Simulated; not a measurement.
# The 1T-PbCl2 bilayer (AA) between two gates, part 2 of 3

Wanted: Fermi level and gate voltage of the 1T-PbCl2 bilayer (AA) as it is charged.

Plane-wave DFT, LDA, built-in PAW (the session's first sound run).

So far. Step 2 (Relaxation): The lattice constant a goes from 3.375 to 4.236 Å.

### 3. Gated layer, added electrons 0, start network

The slab is cut off from its images along the normal. A charged sheet stands for each gate, the layer takes the opposite charge, and a barrier ahead of the sheet keeps electrons from leaking to it. The uncharged case sets the zero; a dense mesh is needed because few carriers fill a small part of the zone.

The cell differs from the one that the last finished run ended in (c 48.789 → 47.388 Å).

input.yaml

```yaml
crystal:
  lattice:
    - [4.2360550315, 0.0, 0.0]
    - [-2.1180275157, 3.6685312691, 0.0]
    - [0.0, 0.0, 47.388382423]
  atoms:
    - { symbol: Cl, position: [0.6666666667, 0.3333333333, 0.4104381497] }
    - { symbol: Pb, position: [0.0, 0.0, 0.4417442655] }
    - { symbol: Cl, position: [0.3333333333, 0.6666666667, 0.4731172141] }
    - { symbol: Cl, position: [0.6666666667, 0.3333333333, 0.5268827859] }
    - { symbol: Pb, position: [0.0, 0.0, 0.5582557345] }
    - { symbol: Cl, position: [0.3333333333, 0.6666666667, 0.5895618503] }
  periodic: [true, true, false]
  symmetry: { detect: true }
kpoints:
  mp_grid: { grid: [48, 48, 1] }
  band_path:
    path: [[0, 0, 0], [0.5, 0, 0], [0.33333333, 0.33333333, 0], [0, 0, 0]]
    npoints: 16
hamiltonian:
  xc: lda
scf:
  occupations: { method: fermi_dirac, width: 0.02585 }
  convergence: { dr2_threshold: 1.0e-10 }
output:
  forces: true
  eigenvalues: true
  dos: { projected: true, e_range: [-3, 3], de: 0.01 }
  write_potential: true
  write_density: true
  volumetric_format: npy
  elf: true
external_charges:
  - { charge: 0, barrier: 10, axis: 3, height: 32.438, sigma: 0.25 }
  - { charge: 0, barrier: 10, axis: 3, height: 14.95, sigma: 0.25 }
```

Launch:

```
> dft run input.yaml --threads 4 --pin off --max-ram 12288MiB --backend cpu --events-out ev --progress --plain --runs-dir out
```

Numbers of over 12 decimals in the logs are rounded to 6 here.

The log of the run:

```text
[...]
Crystal: 6 atoms, lattice volume = 736.420 Å³
Basis set: ecut = 420 eV, 14337 PW (Γ)
Bands: 34, of which v1, the nominal top of the filled ones, is band 28 counted from 1 (27 counted from 0)
Symmetry: 6 space group operations
k-points: 217 of 2304 (time reversal used)
[...]
SCF iter   1: F=—  HF=-27387.150178 eV  |F-HF|=—  |Δ(HF+E_count)|=         —  Δρ=2.93e-3  dr2=9.15e-2  ethr=1.77e-3  ⟨swp⟩=18.9  Hψ=63704  notcnv=0
[...]
SCF iter  12: F=-27387.121685 eV  HF=-27387.121685 eV  |F-HF|=9.46e-11  |Δ(HF+E_count)|=  4.73e-11  Δρ=3.08e-8  dr2=1.30e-11  ethr=1.00e-12  ⟨swp⟩=19.5  Hψ=65621  notcnv=0
SCF 1 converged in 12 iterations: F = -27387.121685 eV  dr2 = 1.30e-11
[...]
NSCF: frozen V_eff on 49 k-points
[...]
SCF converged after 12 iterations
Free energy (F): -27387.121685 eV
[...]
Internal energy: -27387.121685 eV  (E = F + TS)
E sigma→0 (E₀):  -27387.121685 eV
Fermi energy:    -5.877179 eV
[...]
--- Forces (eV/Å), atoms and charges each counted from 1 ---
  atom   1  Cl     0.00000000     0.00000000     0.00190228
  atom   2  Pb    -0.00000000    -0.00000000    -0.00007624
  atom   3  Cl    -0.00000000    -0.00000000    -0.00193692
  atom   4  Cl     0.00000000     0.00000000     0.00193506
  atom   5  Pb     0.00000000     0.00000000     0.00007939
  atom   6  Cl    -0.00000000    -0.00000000    -0.00190432
  external charge   1     0.00000000     0.00000000     0.00010071
  external charge   2     0.00000000     0.00000000    -0.00010059
  max |Σ_I F_I| component, the external charges' with the atoms': 6.21e-7 eV/Å
--- Band table (eV; the first three rows and the last of 217) ---
  k-point 0: bands = [... 24 lower, -8.7114, -8.5019, -8.2115, -7.6007, -4.6119, -4.4284, -2.6592, -2.6592, ... 2 higher]
  k-point 1: bands = [... 24 lower, -8.7081, -8.4979, -8.1960, -7.6008, -4.5994, -4.4175, -2.6630, -2.6549, ... 2 higher]
  k-point 2: bands = [... 24 lower, -8.6990, -8.4865, -8.1520, -7.6014, -4.5626, -4.3850, -2.6743, -2.6421, ... 2 higher]
  k-point 216: bands = [... 24 lower, -8.4263, -8.4263, -7.5030, -7.1873, -2.4200, -2.4200, -2.1411, -2.1411, ... 2 higher]
```

Wall time 4.3 min (4 threads of Arm Neoverse V1, shared host); peak memory 3.6 GiB; 17 min of CPU time.

This step gave:

```
gap along the path                                                                  : 2.575 eV
smallest direct gap along the path                                                  : 2.989 eV
gap, the smaller of path and mesh                                                   : 2.575 eV
potential beyond the upper barrier and gate, less the barrier, from the Fermi level : 5.877 eV
```

Running mean over a fixed 2.5 Å (it still follows the layers) of the planar mean; beyond a gate it holds the 10 eV model barrier. The electron's electrostatic potential energy less the Fermi level by z:

z (Å), electron's electrostatic potential energy less the Fermi level (eV) and a bar from the least value:
```
        4       15.9 ##############################
        6       15.9 ##############################
        8       15.9 ##############################
       10       15.9 ##############################
       12       15.9 ##############################
       14       14.6 ############################
       16        6.8 #################
       18        4.3 #############
       20       -3.8 #
       22       -3.2 ##
       24        1.5 #########
       26       -4.7 
       28       -1.0 #####
       30        5.6 ###############
       32        9.1 ####################
       34       15.8 ##############################
       36       15.9 ##############################
       38       15.9 ##############################
       40       15.9 ##############################
       42       15.9 ##############################
```

The density of states has structure finer than the step of the table below, so its rows give means over 0.1 eV, whole bins alone (the curve runs from -3 to 3.01 eV). Peaks (eV: height): -2.95: 32.9, -2.91: 34.7, -2.70: 20.4, -2.56: 17.7, -1.73: 16.8, -1.63: 16.1, -1.55: 24.2.

The density of states by energy, zero at the Fermi level of the run, which the smearing sets inside the gap; means over each step:

energy (eV), density of states (states/eV a cell) and a bar:
```
     -2.9       20.7 ##############################
     -2.8        8.3 ############
     -2.7       12.3 ##################
     -2.6       12.7 ##################
     -2.5        9.7 ##############
     -2.4        0.4 #
     -2.3        0.2 
     -2.2        0.3 
     -2.1        0.3 
     -2.0        0.4 #
     -1.9        2.7 ####
     -1.8        6.9 ##########
     -1.7        9.6 ##############
     -1.6       13.2 ###################
     -1.5        3.9 ######
     -1.4        1.7 ##
     -1.3        0.5 #
     -1.2        0.0 
     -1.1        0.0 
     -1.0        0.0 
     -0.9        0.0 
     -0.8        0.0 
     -0.7        0.0 
     -0.6        0.0 
     -0.5        0.0 
     -0.4        0.0 
     -0.3        0.0 
     -0.2        0.0 
     -0.1        0.0 
      0.0        0.0 
      0.1        0.0 
      0.2        0.0 
      0.3        0.0 
      0.4        0.0 
      0.5        0.0 
      0.6        0.0 
      0.7        0.0 
      0.8        0.0 
      0.9        0.0 
      1.0        0.0 
      1.1        0.0 
      1.2        0.0 
      1.3        0.2 
      1.4        0.3 
      1.5        0.6 #
      1.6        0.7 #
      1.7        0.7 #
      1.8        0.8 #
      1.9        0.9 #
      2.0        1.2 ##
      2.1        1.9 ###
      2.2        2.8 ####
      2.3        3.6 #####
      2.4        5.8 ########
      2.5        4.0 ######
      2.6        3.1 ####
      2.7        2.5 ####
      2.8        3.1 ####
      2.9        4.1 ######
```

Projected DOS per atom over height of the atomic layer and energy from the Fermi level. Layers: Cl Pb Cl Cl Pb Cl from below.

Ten even steps from '_' (0.00 states/eV) to '@' (3.90 states/eV), each cell a mean:
```
__--____--__
__--____--__
__==____==__
__..____..__
____________
____________
____________
____________
____________
____________
____________
____________
____________
____________
____________
____________
::..----..::
--..----..--
____________
____________
**__%%%%__**
@@__####__@@
```
Columns: height of the atomic layer (Å) from 19.4 to 27.9 (not evenly spaced); rows upwards: energy from the Fermi level (eV) from -2.98 to 2.97.

Electronic bands along the path, in eV, zero at the Fermi level of the run, which the smearing sets inside the gap:

```tsv
point	band 25	band 26	band 27	band 28	band 29	band 30	band 31	band 32
Γ	-2.83	-2.62	-2.33	-1.72	1.27	1.45	3.22	3.22
halfway	-2.71	-2.50	-1.86	-1.57	2.08	2.31	3.15	3.41
M	-2.76	-2.69	-1.79	-1.74	2.31	2.36	4.00	4.09
halfway	-2.69	-2.55	-1.65	-1.53	2.78	2.87	3.85	3.95
K	-2.55	-2.55	-1.63	-1.31	3.46	3.46	3.74	3.74
halfway	-2.71	-2.46	-1.68	-1.60	2.52	2.75	2.83	3.20
Γ	-2.83	-2.62	-2.33	-1.72	1.27	1.45	3.22	3.22
```

Valence density in the ca plane at fractional y = 0.000, with atoms of Pb within 0.2 Å of it. It is the smooth field of the valence electrons, not physical close to the nuclei.

Values in units of 1e0 e/Å³, 6 rows by 16 columns, each cell a mean:
```
0.0 0.0 0.0 0.0 0.0 0.0 0.0 0.1 2.6 3.0 0.1 0.0 0.0 0.6 4.3 0.9
0.0 0.0 0.0 0.0 0.0 0.0 0.0 0.1 0.3 0.4 0.1 0.0 0.1 0.2 0.4 0.2
0.0 0.0 0.0 0.0 0.0 0.0 0.0 0.2 0.1 0.1 0.2 0.1 0.1 0.2 0.1 0.1
0.0 0.0 0.0 0.0 0.0 0.0 0.0 0.2 0.1 0.1 0.2 0.1 0.1 0.1 0.1 0.1
0.0 0.0 0.0 0.0 0.0 0.0 0.0 0.1 0.6 0.7 0.1 0.0 0.0 0.2 0.9 0.3
0.0 0.0 0.0 0.0 0.0 0.0 0.0 0.1 3.5 4.0 0.2 0.0 0.0 0.7 5.9 1.2
```
Columns run along c (16.0 Å, from fractional 0.26 to 0.59 of the cell), rows up along a (4.2 Å). Atoms in or near the plane, at fractional coordinates: Pb at (0.44, 0.00), Pb at (0.56, 0.00).

Electrostatic potential energy in the ca plane at fractional y = 0.000, with atoms of Pb within 0.2 Å of it. With pseudopotentials it is smooth inside the atoms' cores, unlike the true potential.

Ten even steps from '0' (-46 eV) to '9' (10 eV), each cell a mean:
```
99999999988888888887762011036778887763011026
99999999988888888887774100257778887775100157
99999999988888888887776544677788887777644567
99999999988888888887777777777778887777777777
99999999988888888887777777777778887777777777
99999999988888888887777777777778887777777777
99999999988888888887777777777778887777777777
99999999988888888887777666677788887777666677
99999999988888888887776312467778887776411367
99999999988888888887763000047778887764000036
99999999988888888887761022036778887762022026
```
Columns run along c (16.0 Å, from fractional 0.26 to 0.59 of the cell; values clipped at the 3rd and 97th percentile), rows up along a (4.2 Å). Atoms in or near the plane, at fractional coordinates: Pb at (0.44, 0.00), Pb at (0.56, 0.00).

ELF in the ca plane at fractional y = 0.000, with atoms of Pb within 0.2 Å of it. It is the smooth field of the valence electrons, not physical close to the nuclei.

Values, 6 rows by 16 columns, each cell a mean:
```
0.00 0.00 0.00 0.00 0.00 0.00 0.01 0.15 0.31 0.29 0.18 0.01 0.03 0.32 0.20 0.34
0.00 0.00 0.00 0.00 0.00 0.02 0.16 0.24 0.25 0.26 0.22 0.07 0.16 0.21 0.30 0.21
0.00 0.00 0.00 0.00 0.00 0.06 0.42 0.64 0.21 0.18 0.61 0.18 0.42 0.48 0.08 0.43
0.00 0.00 0.00 0.00 0.00 0.05 0.37 0.56 0.19 0.16 0.53 0.16 0.38 0.40 0.11 0.35
0.00 0.00 0.00 0.00 0.00 0.01 0.09 0.16 0.31 0.33 0.16 0.05 0.10 0.21 0.36 0.23
0.00 0.00 0.00 0.00 0.00 0.00 0.01 0.18 0.26 0.23 0.20 0.01 0.03 0.34 0.10 0.35
```
Columns run along c (16.0 Å, from fractional 0.26 to 0.59 of the cell), rows up along a (4.2 Å). Atoms in or near the plane, at fractional coordinates: Pb at (0.44, 0.00), Pb at (0.56, 0.00).

The gap, the smaller of path and mesh, is 2.575 eV.

### 4. Gated layer, added electrons 1×10¹³ per cm², start atoms

input.yaml, the sections that differ from step 3:

```yaml
total_charge: -0.01554
kpoints:
  mp_grid: { grid: [48, 48, 1] }
output:
  forces: true
  eigenvalues: true
  write_potential: true
  write_density: true
  volumetric_format: npy
external_charges:
  - { charge: 0, barrier: 10, axis: 3, height: 32.438, sigma: 0.25 }
  - { charge: 0.00777, axis: 3, height: 33.938, sigma: 0.5 }
  - { charge: 0, barrier: 10, axis: 3, height: 14.95, sigma: 0.25 }
  - { charge: 0.00777, axis: 3, height: 13.45, sigma: 0.5 }
# crystal, hamiltonian, scf: as in step 3
```

The log of the run:

```text
[...]
Crystal: 6 atoms, lattice volume = 736.420 Å³
Basis set: ecut = 420 eV, 14337 PW (Γ)
Bands: 35, of which v1, the nominal top of the filled ones, is band 28 counted from 1 (27 counted from 0)
Symmetry: 6 space group operations
k-points: 217 of 2304 (time reversal used)
[...]
SCF iter   1: F=—  HF=-27388.212325 eV  |F-HF|=—  |Δ(HF+E_count)|=         —  Δρ=1.40e-2  dr2=3.19e0  ethr=3.10e-3  ⟨swp⟩=18.1  Hψ=64356  notcnv=0
[...]
SCF iter  13: F=-27387.189604 eV  HF=-27387.189604 eV  |F-HF|=1.27e-10  |Δ(HF+E_count)|=  4.26e-10  Δρ=5.78e-8  dr2=3.00e-11  ethr=1.00e-12  ⟨swp⟩=24.0  Hψ=67312  notcnv=0
SCF 1 converged in 13 iterations: F = -27387.189604 eV  dr2 = 3.00e-11
[...]
SCF converged after 13 iterations
Free energy (F): -27387.189604 eV
[...]
Internal energy: -27387.189090 eV  (E = F + TS)
E sigma→0 (E₀):  -27387.189347 eV
Entropy (-TS):   -0.000515 eV (-0.086 meV/atom)
Fermi energy:    -4.072836 eV
[...]
--- Forces (eV/Å), atoms and charges each counted from 1 ---
  atom   1  Cl     0.00000000     0.00000000    -0.01345879
  atom   2  Pb    -0.00000000    -0.00000000     0.02256501
  atom   3  Cl     0.00000000     0.00000000    -0.00879693
  atom   4  Cl     0.00000000     0.00000000     0.00879653
  atom   5  Pb     0.00000000     0.00000000    -0.02256505
  atom   6  Cl    -0.00000000     0.00000000     0.01345941
  external charge   1     0.00000000     0.00000000     0.00011377
  external charge   2     0.00000000     0.00000000    -0.00035149
  external charge   3     0.00000000     0.00000000    -0.00011363
  external charge   4     0.00000000     0.00000000     0.00035149
  max |Σ_I F_I| component, the external charges' with the atoms': 3.15e-7 eV/Å
--- Band table (eV; the first three rows and the last of 217) ---
  k-point 0: bands = [... 24 lower, -8.2279, -8.0351, -7.7433, -7.1159, -4.1298, -3.9464, -2.1745, -2.1745, ... 3 higher]
  k-point 1: bands = [... 24 lower, -8.2247, -8.0308, -7.7270, -7.1161, -4.1173, -3.9354, -2.1785, -2.1702, ... 3 higher]
  k-point 2: bands = [... 24 lower, -8.2159, -8.0186, -7.6815, -7.1170, -4.0805, -3.9030, -2.1901, -2.1574, ... 3 higher]
  k-point 216: bands = [... 24 lower, -7.9474, -7.9474, -7.0235, -6.7060, -1.9389, -1.9389, -1.6602, -1.6602, ... 3 higher]
```

The job ended after 4.6 min (4 threads; peak memory 3.7 GiB).

Numbers from this step:

```yaml
energy_at_zero_smearing: -27387.1893 eV
potential_beyond_the_upper_barrier_and_gate_less_the_barrier_from_the_fermi_level: 4.073 eV
```

Against the uncharged case this takes +1.80 V.

### 5. Gated layer, added electrons -1×10¹³ per cm², start atoms

Edit input.yaml of step 4 so:

```diff
@@ -14,3 +14,3 @@
   symmetry: { detect: true }
-total_charge: -0.01554
+total_charge: 0.01554
 kpoints:
@@ -30,4 +30,4 @@
   - { charge: 0, barrier: 10, axis: 3, height: 32.438, sigma: 0.25 }
-  - { charge: 0.00777, axis: 3, height: 33.938, sigma: 0.5 }
+  - { charge: -0.00777, axis: 3, height: 33.938, sigma: 0.5 }
   - { charge: 0, barrier: 10, axis: 3, height: 14.95, sigma: 0.25 }
-  - { charge: 0.00777, axis: 3, height: 13.45, sigma: 0.5 }
+  - { charge: -0.00777, axis: 3, height: 13.45, sigma: 0.5 }
```

The log of the run:

```text
[...]
Crystal: 6 atoms, lattice volume = 736.420 Å³
Basis set: ecut = 420 eV, 14337 PW (Γ)
Bands: 34, of which v1, the nominal top of the filled ones, is band 28 counted from 1 (27 counted from 0)
Symmetry: 6 space group operations
k-points: 217 of 2304 (time reversal used)
[...]
--- Band table (eV; the first three rows and the last of 217) ---
  k-point 0: bands = [... 24 lower, -9.2003, -8.9739, -8.6835, -8.0902, -5.0939, -4.9103, -3.1453, -3.1453, ... 2 higher]
  k-point 1: bands = [... 24 lower, -9.1969, -8.9702, -8.6686, -8.0902, -5.0814, -4.8994, -3.1490, -3.1410, ... 2 higher]
  k-point 2: bands = [... 24 lower, -9.1876, -8.9596, -8.6264, -8.0906, -5.0446, -4.8668, -3.1600, -3.1282, ... 2 higher]
  k-point 216: bands = [... 24 lower, -8.9108, -8.9108, -7.9871, -7.6737, -2.9039, -2.9039, -2.6252, -2.6252, ... 2 higher]
[key lines of the parts left out:]
SCF converged after 11 iterations
Free energy (F): -27387.007129 eV
Fermi energy:    -7.656129 eV
```

Run time: 4 min. Hardware: 4 threads; peak memory 3.6 GiB.

Against the uncharged case this takes -1.78 V.

### 6. Gated layer, added electrons 3×10¹³ per cm², start atoms

Edit input.yaml of step 5 so:

```diff
@@ -14,3 +14,3 @@
   symmetry: { detect: true }
-total_charge: 0.01554
+total_charge: -0.04662
 kpoints:
@@ -30,4 +30,4 @@
   - { charge: 0, barrier: 10, axis: 3, height: 32.438, sigma: 0.25 }
-  - { charge: -0.00777, axis: 3, height: 33.938, sigma: 0.5 }
+  - { charge: 0.02331, axis: 3, height: 33.938, sigma: 0.5 }
   - { charge: 0, barrier: 10, axis: 3, height: 14.95, sigma: 0.25 }
-  - { charge: -0.00777, axis: 3, height: 13.45, sigma: 0.5 }
+  - { charge: 0.02331, axis: 3, height: 13.45, sigma: 0.5 }
```

The log of the run:

```text
[...]
Crystal: 6 atoms, lattice volume = 736.420 Å³
Basis set: ecut = 420 eV, 14337 PW (Γ)
Bands: 35, of which v1, the nominal top of the filled ones, is band 28 counted from 1 (27 counted from 0)
Symmetry: 6 space group operations
k-points: 217 of 2304 (time reversal used)
[...]
--- Band table (eV; the first three rows and the last of 217) ---
  k-point 0: bands = [... 24 lower, -7.2618, -7.1047, -6.8087, -6.1486, -3.1685, -2.9852, -1.2079, -1.2079, ... 3 higher]
  k-point 1: bands = [... 24 lower, -7.2588, -7.0998, -6.7910, -6.1489, -3.1559, -2.9743, -1.2121, -1.2036, ... 3 higher]
  k-point 2: bands = [... 24 lower, -7.2505, -7.0858, -6.7419, -6.1502, -3.1191, -2.9419, -1.2245, -1.1908, ... 3 higher]
  k-point 216: bands = [... 24 lower, -6.9916, -6.9916, -6.0668, -5.7457, -0.9795, -0.9795, -0.7011, -0.7011, ... 3 higher]
[key lines of the parts left out:]
SCF converged after 12 iterations
Free energy (F): -27387.301067 eV
Fermi energy:    -3.005868 eV
```

Elapsed: 4.5 min, on 4 threads; peak memory 3.7 GiB; 18 min of CPU time.

Against the uncharged case this takes +2.87 V.

### 7. Gated layer, added electrons -3×10¹³ per cm², start atoms

Edit input.yaml of step 6 so:

```diff
@@ -14,3 +14,3 @@
   symmetry: { detect: true }
-total_charge: -0.04662
+total_charge: 0.04662
 kpoints:
@@ -30,4 +30,4 @@
   - { charge: 0, barrier: 10, axis: 3, height: 32.438, sigma: 0.25 }
-  - { charge: 0.02331, axis: 3, height: 33.938, sigma: 0.5 }
+  - { charge: -0.02331, axis: 3, height: 33.938, sigma: 0.5 }
   - { charge: 0, barrier: 10, axis: 3, height: 14.95, sigma: 0.25 }
-  - { charge: 0.02331, axis: 3, height: 13.45, sigma: 0.5 }
+  - { charge: -0.02331, axis: 3, height: 13.45, sigma: 0.5 }
```

The log of the run:

```text
[...]
Crystal: 6 atoms, lattice volume = 736.420 Å³
Basis set: ecut = 420 eV, 14337 PW (Γ)
Bands: 34, of which v1, the nominal top of the filled ones, is band 28 counted from 1 (27 counted from 0)
Symmetry: 6 space group operations
k-points: 217 of 2304 (time reversal used)
[...]
--- Band table (eV; the first three rows and the last of 217) ---
  k-point 0: bands = [... 24 lower, -10.1774, -9.9206, -9.6289, -9.0701, -6.0596, -5.8761, -4.1192, -4.1192, ... 2 higher]
  k-point 1: bands = [... 24 lower, -10.1739, -9.9175, -9.6152, -9.0699, -6.0472, -5.8651, -4.1227, -4.1149, ... 2 higher]
  k-point 2: bands = [... 24 lower, -10.1644, -9.9085, -9.5761, -9.0698, -6.0106, -5.8325, -4.1332, -4.1021, ... 2 higher]
  k-point 216: bands = [... 24 lower, -9.8810, -9.8810, -8.9570, -8.6480, -3.8735, -3.8735, -3.5953, -3.5953, ... 2 higher]
[key lines of the parts left out:]
SCF converged after 11 iterations
Free energy (F): -27386.754936 eV
Fermi energy:    -8.669978 eV
```

Run time: 4.2 min. Hardware: 4 threads; peak memory 3.6 GiB; 17 min of CPU time.

Against the uncharged case this takes -2.79 V.

(Continued in part 3 of 3.)

[Logs are printed without paths, hosts, clocks, repeated set-up lines and the standing remarks that a program may print on its own settings, such as how far it seeks lower states.]

[Hosts, paths, dates, database ids (printed as entryN), source tags and the programs' standing remarks are cut or masked in the printed files.]

[Maps of the electrostatic potential energy from the program leave out the sawtooth potential of an applied field or a dipole correction, so their vacuum need not be flat; planar profiles and work functions include it.]
